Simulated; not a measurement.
# LiI (001) on TiC(001): work function and capacitance, part 4 of 5

Wanted: Δφ, ε and EOT of LiI (001) on TiC(001).

Plane-wave DFT, PBEsol-D3(BJ), built-in PAW (the session's first sound run).

So far, work function, upper face (eV): step 2 (the bare metal) 4.47; step 3 (18 atoms, units 1) 4.02; step 6 (20 atoms, units 2) 3.86.

### Step 9. Film on the metal, relaxed, 22 atoms, units 3

System of this step: 3 units of LiI (001) on TiC(001). The cell holds 22 atoms: 8 Ti, 8 C, 3 Li and 3 I. Its edges and angles: a = 4.250 Å, b = 4.250 Å, c = 33.742 Å, α = 90.0°, β = 90.0°, γ = 90.0°. Regions: metal, 16 atoms (8 Ti and 8 C); film, 6 atoms (3 Li and 3 I). Vacuum lies along c.

The next thickness, treated alike, to see whether the work function has settled and what the added layers screen.

File input.yaml:

```yaml
crystal:
  lattice:
    - [4.24971175, 0.0, 0.0]
    - [0.0, 4.24971175, 0.0]
    - [0.0, 0.0, 33.742482049]
  atoms:
    - { symbol: Ti, position: [0.0, 0.5, 0.266726081] }
    - { symbol: Ti, position: [0.5, 0.0, 0.266726081] }
    - { symbol: C, position: [0.0, 0.0, 0.266726081] }
    - { symbol: C, position: [0.5, 0.5, 0.266726081] }
    - { symbol: Ti, position: [0.0, 0.0, 0.3318564611] }
    - { symbol: Ti, position: [0.5, 0.5, 0.3318564611] }
    - { symbol: C, position: [0.0, 0.5, 0.3318564611] }
    - { symbol: C, position: [0.5, 0.0, 0.3318564611] }
    - { symbol: Ti, position: [0.0, 0.5, 0.3969868413] }
    - { symbol: Ti, position: [0.5, 0.0, 0.3969868413] }
    - { symbol: C, position: [0.0, 0.0, 0.3969868413] }
    - { symbol: C, position: [0.5, 0.5, 0.3969868413] }
    - { symbol: Ti, position: [0.0, 0.0, 0.4621172214] }
    - { symbol: Ti, position: [0.5, 0.5, 0.4621172214] }
    - { symbol: C, position: [0.0, 0.5, 0.4621172214] }
    - { symbol: C, position: [0.5, 0.0, 0.4621172214] }
    - { symbol: Li, position: [0.5, 0.5, 0.5551601694] }
    - { symbol: I, position: [0.0, 0.0, 0.5551601694] }
    - { symbol: Li, position: [0.0, 0.0, 0.6442170442] }
    - { symbol: I, position: [0.5, 0.5, 0.6442170442] }
    - { symbol: Li, position: [0.5, 0.5, 0.733273919] }
    - { symbol: I, position: [0.0, 0.0, 0.733273919] }
kpoints:
  mp_grid: { grid: [8, 8, 1] }
hamiltonian:
  xc: pbesol
  dispersion: d3bj
scf:
  occupations: { method: fermi_dirac, width: 0.1 }
  convergence: { dr2_threshold: 1.0e-09 }
efield:
  axis: 3
  dipole_correction: true
  ramp_position: 0.97
  ramp_width: 0.06
relax:
  f_tol: 0.01
  max_steps: 90
  constraints: [{ sites: [0, 1, 2, 3, 4, 5, 6, 7] }]
output:
  write_potential: true
  write_density: true
  volumetric_format: npy
```

Run with:

```bash
$ dft run input.yaml --threads 4 --pin off --max-ram 12288MiB --backend cpu --events-out ev --progress --plain --runs-dir out
```

Numbers of over 12 decimals in the logs are rounded to 6 here.

Output:

```text
[...]
Crystal: 22 atoms, lattice volume = 609.391 Å³
Basis set: ecut = 420 eV, 11865 PW (Γ), exchange–correlation on 60×60×480 points (8 copies of the dense FFT grid, shifted against one another)
Bands: 116, of which v1, the nominal top of the filled ones, is band 94 counted from 1 (93 counted from 0)
Symmetry: 8 space group operations
[...]
- { symbol: C, position: [0, 0.500000, 0.459564] }
    - { symbol: C, position: [0.500000, 0.0, 0.459564] }
    - { symbol: Li, position: [0.500000, 0.500000, 0.552533] }
    - { symbol: I, position: [0, 0.0, 0.550404] }
    - { symbol: Li, position: [0, 0.0, 0.636321] }
    - { symbol: I, position: [0.500000, 0.500000, 0.634280] }
    - { symbol: Li, position: [0.500000, 0.500000, 0.715325] }
    - { symbol: I, position: [0, 0.0, 0.721684] }
[key lines of the parts left out:]
SCF converged after 7 iterations
Free energy (F): -44694.331449 eV
Fermi energy:    3.614771 eV
Dipole field:    D = 0.004858 V/Å  (p = 0.016360 e·Å, saw-weighted, corrected)
Work function:   Φ+ = 3.9100 eV   Φ− = 4.0739 eV
```

Wall time 4.6 min (4 threads of Arm Neoverse V1, shared host); peak memory 2.1 GiB.

Relaxation path:

| step | energy less that of the first step (eV) | largest force component (eV/Å) |
| --- | --- | --- |
| 1 | 0.0000 | 2.5361 |
| 2 | -0.3380 | 0.5614 |
| 3 | -0.4079 | 0.1150 |
| 4 | -0.4229 | 0.1073 |
| 5 | -0.4237 | 0.0976 |
| 6 | -0.4263 | 0.0191 |
| 7 | -0.4263 | 0.0051 |

The run keeps the 8 symmetry operations that it works with, so distortions that break them were not tested.

The atoms that moved most (Å):

| atom | dx | dy | dz | length |
| --- | --- | --- | --- | --- |
| Li21 | 0.000 | 0.000 | -0.606 | 0.606 |
| I22 | 0.000 | 0.000 | -0.391 | 0.391 |
| I20 | 0.000 | 0.000 | -0.335 | 0.335 |
| Li19 | 0.000 | 0.000 | -0.266 | 0.266 |
| Ti14 | 0.000 | 0.000 | -0.236 | 0.236 |
| I18 | 0.000 | 0.000 | -0.160 | 0.160 |
| Ti13 | 0.000 | 0.000 | -0.156 | 0.156 |
| Li17 | 0.000 | 0.000 | -0.089 | 0.089 |

The relaxation took 7 steps and lowered the energy by 0.43 eV; the largest force on the free atoms ends at 0.0051 eV/Å.

The work function is now 3.91 eV, -0.56 eV from the bare metal.

### Step 10. Atoms held, 22 atoms, units 3, field 0.1 V/Å

File input.yaml:

```yaml
crystal:
  lattice:
    - [4.24971175, 0.0, 0.0]
    - [0.0, 4.24971175, 0.0]
    - [0.0, 0.0, 33.742482049]
  atoms:
    - { symbol: Ti, position: [0.0, 0.5, 0.266726081] }
    - { symbol: Ti, position: [0.5, 0.0, 0.266726081] }
    - { symbol: C, position: [0.0, 0.0, 0.266726081] }
    - { symbol: C, position: [0.5, 0.5, 0.266726081] }
    - { symbol: Ti, position: [0.0, 0.0, 0.3318564611] }
    - { symbol: Ti, position: [0.5, 0.5, 0.3318564611] }
    - { symbol: C, position: [0.0, 0.5, 0.3318564611] }
    - { symbol: C, position: [0.5, 0.0, 0.3318564611] }
    - { symbol: Ti, position: [0.0, 0.5, 0.3944474791] }
    - { symbol: Ti, position: [0.5, 0.0, 0.3944474791] }
    - { symbol: C, position: [0.0, 0.0, 0.3950003867] }
    - { symbol: C, position: [0.5, 0.5, 0.3948628813] }
    - { symbol: Ti, position: [0.0, 0.0, 0.4575075945] }
    - { symbol: Ti, position: [0.5, 0.5, 0.4551313033] }
    - { symbol: C, position: [0.0, 0.5, 0.4595638897] }
    - { symbol: C, position: [0.5, 0.0, 0.4595638897] }
    - { symbol: Li, position: [0.5, 0.5, 0.5525326683] }
    - { symbol: I, position: [0.0, 0.0, 0.5504040835] }
    - { symbol: Li, position: [0.0, 0.0, 0.6363210199] }
    - { symbol: I, position: [0.5, 0.5, 0.6342799208] }
    - { symbol: Li, position: [0.5, 0.5, 0.7153253343] }
    - { symbol: I, position: [0.0, 0.0, 0.7216839818] }
kpoints:
  mp_grid: { grid: [8, 8, 1] }
hamiltonian:
  xc: pbesol
  dispersion: d3bj
scf:
  occupations: { method: fermi_dirac, width: 0.1 }
  convergence: { dr2_threshold: 1.0e-10 }
efield:
  axis: 3
  dipole_correction: true
  ramp_position: 0.97
  ramp_width: 0.06
  amplitude: 0.1
output:
  write_potential: true
  write_density: true
  volumetric_format: npy
```

Output:

```text
[...]
Crystal: 22 atoms, lattice volume = 609.391 Å³
Basis set: ecut = 420 eV, 11865 PW (Γ)
Bands: 116, of which v1, the nominal top of the filled ones, is band 94 counted from 1 (93 counted from 0)
Symmetry: 8 space group operations
[...]
k-points: 15 of 64
[...]
k-point 0: bands = [... 90 lower, 3.3962, 3.4830, 3.4830, 3.5082, 3.5474, 4.0042, 4.0042, 4.0044, ... 18 higher]
  k-point 1: bands = [... 90 lower, 3.1244, 3.3417, 3.5158, 3.5466, 3.8454, 3.9289, 4.0578, 4.1361, ... 18 higher]
  k-point 2: bands = [... 90 lower, 2.5459, 2.6919, 2.9341, 3.0981, 3.2350, 4.2719, 4.7449, 4.7707, ... 18 higher]
  k-point 14: bands = [... 90 lower, 1.2140, 1.2600, 1.2918, 1.2918, 4.7775, 5.8087, 5.8087, 5.9353, ... 18 higher]
[key lines of the parts left out:]
SCF converged after 21 iterations
Free energy (F): -44694.341171 eV
Fermi energy:    3.522290 eV
Dipole field:    D = 0.052839 V/Å  (p = 0.177947 e·Å, saw-weighted, corrected)
```

Run time: 1.7 min. Hardware: 4 threads; peak memory 2.3 GiB.

The dipole is 0.178 e·Å.

### Step 11. Single point, 22 atoms, units 3, field -0.1 V/Å

input.yaml: that of step 10 with these lines changed.

```diff
@@ -41,3 +41,3 @@
   ramp_width: 0.06
-  amplitude: 0.1
+  amplitude: -0.1
 output:
```

Output:

```text
[...]
Crystal: 22 atoms, lattice volume = 609.391 Å³
Basis set: ecut = 420 eV, 11865 PW (Γ)
Bands: 116, of which v1, the nominal top of the filled ones, is band 94 counted from 1 (93 counted from 0)
Symmetry: 8 space group operations
[...]
k-points: 15 of 64
[...]
k-point 0: bands = [... 90 lower, 3.5810, 3.6676, 3.6676, 3.7033, 3.7195, 4.1864, 4.1889, 4.1889, ... 18 higher]
  k-point 1: bands = [... 90 lower, 3.3150, 3.5239, 3.6984, 3.7340, 4.0278, 4.1125, 4.2407, 4.3197, ... 18 higher]
  k-point 2: bands = [... 90 lower, 2.7221, 2.8695, 3.1117, 3.2834, 3.4203, 4.4557, 4.9271, 4.9559, ... 18 higher]
  k-point 14: bands = [... 90 lower, 1.3896, 1.4369, 1.4462, 1.4462, 4.9037, 6.0280, 6.0280, 6.1240, ... 18 higher]
[key lines of the parts left out:]
SCF converged after 21 iterations
Free energy (F): -44694.337894 eV
Fermi energy:    3.706467 eV
Dipole field:    D = -0.043090 V/Å  (p = -0.145114 e·Å, saw-weighted, corrected)
```

Wall time 1.7 min (4 threads); peak memory 2.3 GiB.

The dipole is -0.145 e·Å.

### Step 12. Response with the atoms held

This step: plane-wave DFT, PBEsol-D3(BJ), built-in PAW; a film on a metal in a field, atoms held.

The two fields give this film's response with the atoms held: the electronic part.

Numbers from this step:

| Quantity | Value |
| --- | --- |
| equivalent conductor thickness p/(ε₀AE) | 16.18 Å |
| distance between the outer atoms | 15.35 Å |
| vacuum-equivalent thickness | 0.6721 Å |
| film thickness | 8.845 Å |

Local field over the applied field, running mean. From the potentials at -0.1 and 0.1 V/Å; running mean over 2.198 and then 3.005 Å. The local field over applied field by z:

```csv
z (Å),local field over applied field
5,0.968
6,0.864
7,0.641
8,0.356
9,0.132
10,0.0309
11,0.0132
12,0.0129
13,0.0112
14,0.0168
15,0.0568
16,0.129
17,0.187
18,0.207
19,0.207
20,0.213
21,0.227
22,0.233
23,0.226
24,0.256
25,0.392
26,0.629
27,0.851
28,0.966
29,0.995
```

Electrons, planar mean, per unit field. Table of induced electron density by z:

z (Å), induced electron density (e/Å³ per V/Å) and a bar from the least value:
```
      4.5    0.00002 ###############
      5.0    0.00007 ################
      5.5    0.00017 ################
      6.0    0.00042 #################
      6.5    0.00097 ####################
      7.0    0.00201 #########################
      7.5    0.00318 ##############################
      8.0    0.00308 ##############################
      8.5    0.00036 #################
      9.0    0.00115 #####################
      9.5   -0.00011 ###############
     10.0   -0.00032 ##############
     10.5   -0.00001 ###############
     11.0    0.00014 ################
     11.5    0.00003 ###############
     12.0   -0.00016 ###############
     12.5    0.00013 ################
     13.0   -0.00002 ###############
     13.5   -0.00001 ###############
     14.0   -0.00001 ###############
     14.5    0.00017 ################
     15.0    0.00002 ###############
     15.5   -0.00064 ############
     16.0   -0.00121 ##########
     16.5   -0.00156 ########
     17.0   -0.00011 ###############
     17.5    0.00112 ####################
     18.0    0.00067 ##################
     18.5    0.00036 #################
     19.0   -0.00077 ############
     19.5   -0.00098 ###########
     20.0   -0.00014 ###############
     20.5    0.00074 ###################
     21.0    0.00071 ###################
     21.5   -0.00040 #############
     22.0   -0.00075 ############
     22.5   -0.00080 ############
     23.0    0.00057 ##################
     23.5    0.00104 ####################
     24.0    0.00092 ####################
     24.5   -0.00057 #############
     25.0   -0.00164 ########
     25.5   -0.00331 
     26.0   -0.00248 ####
     26.5   -0.00119 ##########
     27.0   -0.00046 #############
     27.5   -0.00017 ###############
     28.0   -0.00006 ###############
     28.5   -0.00002 ###############
     29.0   -0.00001 ###############
```

By hand: between -0.1 and 0.1 V/Å the dipole changes by 0.3231 e·Å, a slope of 1.615 e·Å²/V. A perfect conductor of thickness t has p = ε₀AEt, so t = 180.95 × 1.615 / 18.060 = 16.18 Å (e/ε₀ = 180.95 V·Å, A in Å²).

From the metal's top layer to the film's top atom it is 8.8 Å, gap included. Seen from far outside, the potential is that of a bare conductor whose surface lies 0.67 Å under the top atom: the vacuum-equivalent thickness, 0.67 Å.

### Step 13. Film on the metal, relaxed, 26 atoms, units 5

This step: plane-wave DFT, PBEsol-D3(BJ), built-in PAW.

System of this step: 5 units of LiI (001) on TiC(001). The cell holds 26 atoms: 8 Ti, 8 C, 5 Li and 5 I. Cell: a = 4.250 Å, b = 4.250 Å, c = 39.752 Å, α = 90.0°, β = 90.0°, γ = 90.0°. Regions: metal, 16 atoms (8 Ti and 8 C); film, 10 atoms (5 Li and 5 I). Vacuum lies along c.

The next thickness, treated alike, to see whether the work function has settled and what the added layers screen.

File input.yaml:

```yaml
crystal:
  lattice:
    - [4.24971175, 0.0, 0.0]
    - [0.0, 4.24971175, 0.0]
    - [0.0, 0.0, 39.752482049]
  atoms:
    - { symbol: Ti, position: [0.0, 0.5, 0.2264009575] }
    - { symbol: Ti, position: [0.5, 0.0, 0.2264009575] }
    - { symbol: C, position: [0.0, 0.0, 0.2264009575] }
    - { symbol: C, position: [0.5, 0.5, 0.2264009575] }
    - { symbol: Ti, position: [0.0, 0.0, 0.2816845667] }
    - { symbol: Ti, position: [0.5, 0.5, 0.2816845667] }
    - { symbol: C, position: [0.0, 0.5, 0.2816845667] }
    - { symbol: C, position: [0.5, 0.0, 0.2816845667] }
    - { symbol: Ti, position: [0.0, 0.5, 0.336968176] }
    - { symbol: Ti, position: [0.5, 0.0, 0.336968176] }
    - { symbol: C, position: [0.0, 0.0, 0.336968176] }
    - { symbol: C, position: [0.5, 0.5, 0.336968176] }
    - { symbol: Ti, position: [0.0, 0.0, 0.3922517852] }
    - { symbol: Ti, position: [0.5, 0.5, 0.3922517852] }
    - { symbol: C, position: [0.0, 0.5, 0.3922517852] }
    - { symbol: C, position: [0.5, 0.0, 0.3922517852] }
    - { symbol: Li, position: [0.5, 0.5, 0.4712279859] }
    - { symbol: I, position: [0.0, 0.0, 0.4712279859] }
    - { symbol: Li, position: [0.0, 0.0, 0.54682075] }
    - { symbol: I, position: [0.5, 0.5, 0.54682075] }
    - { symbol: Li, position: [0.5, 0.5, 0.6224135142] }
    - { symbol: I, position: [0.0, 0.0, 0.6224135142] }
    - { symbol: Li, position: [0.0, 0.0, 0.6980062783] }
    - { symbol: I, position: [0.5, 0.5, 0.6980062783] }
    - { symbol: Li, position: [0.5, 0.5, 0.7735990425] }
    - { symbol: I, position: [0.0, 0.0, 0.7735990425] }
kpoints:
  mp_grid: { grid: [8, 8, 1] }
hamiltonian:
  xc: pbesol
  dispersion: d3bj
scf:
  occupations: { method: fermi_dirac, width: 0.1 }
  convergence: { dr2_threshold: 1.0e-09 }
efield:
  axis: 3
  dipole_correction: true
  ramp_position: 0.97
  ramp_width: 0.06
relax:
  f_tol: 0.01
  max_steps: 90
  constraints: [{ sites: [0, 1, 2, 3, 4, 5, 6, 7] }]
output:
  write_potential: true
  write_density: true
  volumetric_format: npy
```

Output:

```text
[...]
Crystal: 26 atoms, lattice volume = 717.932 Å³
Basis set: ecut = 420 eV, 13981 PW (Γ), exchange–correlation on 60×60×540 points (8 copies of the dense FFT grid, shifted against one another)
Bands: 140, of which v1, the nominal top of the filled ones, is band 114 counted from 1 (113 counted from 0)
Symmetry: 8 space group operations
[...]
- { symbol: I, position: [0, 0.0, 0.466990] }
    - { symbol: Li, position: [0, 0.0, 0.538352] }
    - { symbol: I, position: [0.5, 0.5, 0.539140] }
    - { symbol: Li, position: [0.5, 0.5, 0.609689] }
    - { symbol: I, position: [0, 0.0, 0.610280] }
    - { symbol: Li, position: [0, 0.0, 0.683393] }
    - { symbol: I, position: [0.5, 0.5, 0.680637] }
    - { symbol: Li, position: [0.5, 0.5, 0.749408] }
    - { symbol: I, position: [0, 0.0, 0.755360] }
[key lines of the parts left out:]
SCF converged after 9 iterations
Free energy (F): -59970.793330 eV
Fermi energy:    3.979921 eV
Dipole field:    D = 0.004452 V/Å  (p = 0.017662 e·Å, saw-weighted, corrected)
Work function:   Φ+ = 3.8973 eV   Φ− = 4.0742 eV
```

It took 9.3 min on 4 threads; peak memory 2.7 GiB; 37 min of CPU time.

Step by step:

| step | energy less that of the first step (eV) | largest force component (eV/Å) |
| --- | --- | --- |
| 1 | 0.0000 | 2.5353 |
| 2 | -0.3421 | 0.5604 |
| 3 | -0.4217 | 0.1166 |
| 4 | -0.4522 | 0.0710 |
| 5 | -0.4718 | 0.1456 |
| 6 | -0.4856 | 0.1139 |
| 7 | -0.4867 | 0.0383 |
| 8 | -0.4873 | 0.0039 |

The run keeps the 8 symmetry operations that it works with, so distortions that break them were not tested.

The atoms that moved most (Å):

| atom | dx | dy | dz | length |
| --- | --- | --- | --- | --- |
| Li25 | 0.000 | 0.000 | -0.962 | 0.962 |
| I26 | 0.000 | 0.000 | -0.725 | 0.725 |
| I24 | 0.000 | 0.000 | -0.690 | 0.690 |
| Li23 | 0.000 | 0.000 | -0.581 | 0.581 |
| Li21 | 0.000 | 0.000 | -0.506 | 0.506 |
| I22 | 0.000 | 0.000 | -0.482 | 0.482 |
| Li19 | 0.000 | 0.000 | -0.337 | 0.337 |
| I20 | 0.000 | 0.000 | -0.305 | 0.305 |

Running mean over 2.198 and then 3.005 Å of the planar mean; the ramp of the sawtooth is left out. Table of electron's electrostatic potential energy less the Fermi level by z:

```csv
z (Å),electron's electrostatic potential energy less the Fermi level (eV)
4,4.07
5,4.05
6,3.68
7,1.21
8,-2.85
9,-6.70
10,-8.50
11,-8.85
12,-9.00
13,-9.14
14,-8.97
15,-8.09
16,-5.23
17,-2.76
18,-1.27
19,-1.33
20,-1.52
21,-1.44
22,-1.44
23,-1.50
24,-1.39
25,-1.43
26,-1.49
27,-1.41
28,-1.48
29,-1.46
30,-1.01
31,0.373
32,2.39
33,3.62
34,3.88
35,3.90
36,3.90
```

The relaxation took 8 steps and lowered the energy by 0.49 eV; the largest force on the free atoms ends at 0.0039 eV/Å.

By hand: a sheet of dipoles makes a step −p/(ε₀A) in the electron's potential. With e/ε₀ = 180.95 V·Å, p = 0.01766 e·Å and A = 18.06 Å², that is −180.95 × (0.01766) / 18.06 = -0.177 eV, and the two vacuum levels of the run differ by -0.177 eV.

The work function is now 3.90 eV, -0.57 eV from the bare metal.

### Step 14. Atoms held, 26 atoms, units 5, field 0.1 V/Å

File input.yaml:

```yaml
crystal:
  lattice:
    - [4.24971175, 0.0, 0.0]
    - [0.0, 4.24971175, 0.0]
    - [0.0, 0.0, 39.752482049]
  atoms:
    - { symbol: Ti, position: [0.0, 0.5, 0.2264009575] }
    - { symbol: Ti, position: [0.5, 0.0, 0.2264009575] }
    - { symbol: C, position: [0.0, 0.0, 0.2264009575] }
    - { symbol: C, position: [0.5, 0.5, 0.2264009575] }
    - { symbol: Ti, position: [0.0, 0.0, 0.2816845667] }
    - { symbol: Ti, position: [0.5, 0.5, 0.2816845667] }
    - { symbol: C, position: [0.0, 0.5, 0.2816845667] }
    - { symbol: C, position: [0.5, 0.0, 0.2816845667] }
    - { symbol: Ti, position: [0.0, 0.5, 0.3348118734] }
    - { symbol: Ti, position: [0.5, 0.0, 0.3348118734] }
    - { symbol: C, position: [0.0, 0.0, 0.3352573182] }
    - { symbol: C, position: [0.5, 0.5, 0.3351733003] }
    - { symbol: Ti, position: [0.0, 0.0, 0.3882804042] }
    - { symbol: Ti, position: [0.5, 0.5, 0.3863466298] }
    - { symbol: C, position: [0.0, 0.5, 0.3900602913] }
    - { symbol: C, position: [0.5, 0.0, 0.3900602913] }
    - { symbol: Li, position: [0.5, 0.5, 0.4698712778] }
    - { symbol: I, position: [0.0, 0.0, 0.4669898226] }
    - { symbol: Li, position: [0.0, 0.0, 0.538352248] }
    - { symbol: I, position: [0.5, 0.5, 0.5391404007] }
    - { symbol: Li, position: [0.5, 0.5, 0.6096889011] }
    - { symbol: I, position: [0.0, 0.0, 0.610279971] }
    - { symbol: Li, position: [0.0, 0.0, 0.6833934933] }
    - { symbol: I, position: [0.5, 0.5, 0.6806366282] }
    - { symbol: Li, position: [0.5, 0.5, 0.7494079107] }
    - { symbol: I, position: [0.0, 0.0, 0.7553600865] }
kpoints:
  mp_grid: { grid: [8, 8, 1] }
hamiltonian:
  xc: pbesol
  dispersion: d3bj
scf:
  occupations: { method: fermi_dirac, width: 0.1 }
  convergence: { dr2_threshold: 1.0e-10 }
efield:
  axis: 3
  dipole_correction: true
  ramp_position: 0.97
  ramp_width: 0.06
  amplitude: 0.1
output:
  write_potential: true
  write_density: true
  volumetric_format: npy
```

Output:

```text
[...]
Crystal: 26 atoms, lattice volume = 717.932 Å³
Basis set: ecut = 420 eV, 13981 PW (Γ)
Bands: 140, of which v1, the nominal top of the filled ones, is band 114 counted from 1 (113 counted from 0)
Symmetry: 8 space group operations
[...]
k-points: 15 of 64
[...]
k-point 0: bands = [... 110 lower, 3.6971, 3.7836, 3.7836, 3.8088, 3.8486, 4.3047, 4.3047, 4.3059, ... 22 higher]
  k-point 1: bands = [... 110 lower, 3.4257, 3.6425, 3.8162, 3.8471, 4.1458, 4.2299, 4.3590, 4.4371, ... 22 higher]
  k-point 2: bands = [... 110 lower, 2.8471, 2.9919, 3.2330, 3.4001, 3.5345, 4.5725, 5.0458, 5.0716, ... 22 higher]
  k-point 14: bands = [... 110 lower, 1.5152, 1.5591, 1.5905, 1.5905, 5.0744, 6.1098, 6.1098, 6.2367, ... 22 higher]
[key lines of the parts left out:]
SCF converged after 26 iterations
Free energy (F): -59970.805439 eV
Fermi energy:    3.823218 eV
Dipole field:    D = 0.056104 V/Å  (p = 0.222595 e·Å, saw-weighted, corrected)
```

Run time: 3 min. Hardware: 4 threads; peak memory 3 GiB.

The dipole is 0.223 e·Å.

(Continued in part 5 of 5.)

[Logs are printed without paths, hosts, clocks, repeated set-up lines and the standing remarks that a program may print on its own settings, such as how far it seeks lower states.]

[Hosts, paths, dates, database ids (printed as entryN), source tags and the programs' standing remarks are cut or masked in the printed files.]

[Maps of the electrostatic potential energy from the program leave out the sawtooth potential of an applied field or a dipole correction, so their vacuum need not be flat; planar profiles and work functions include it.]
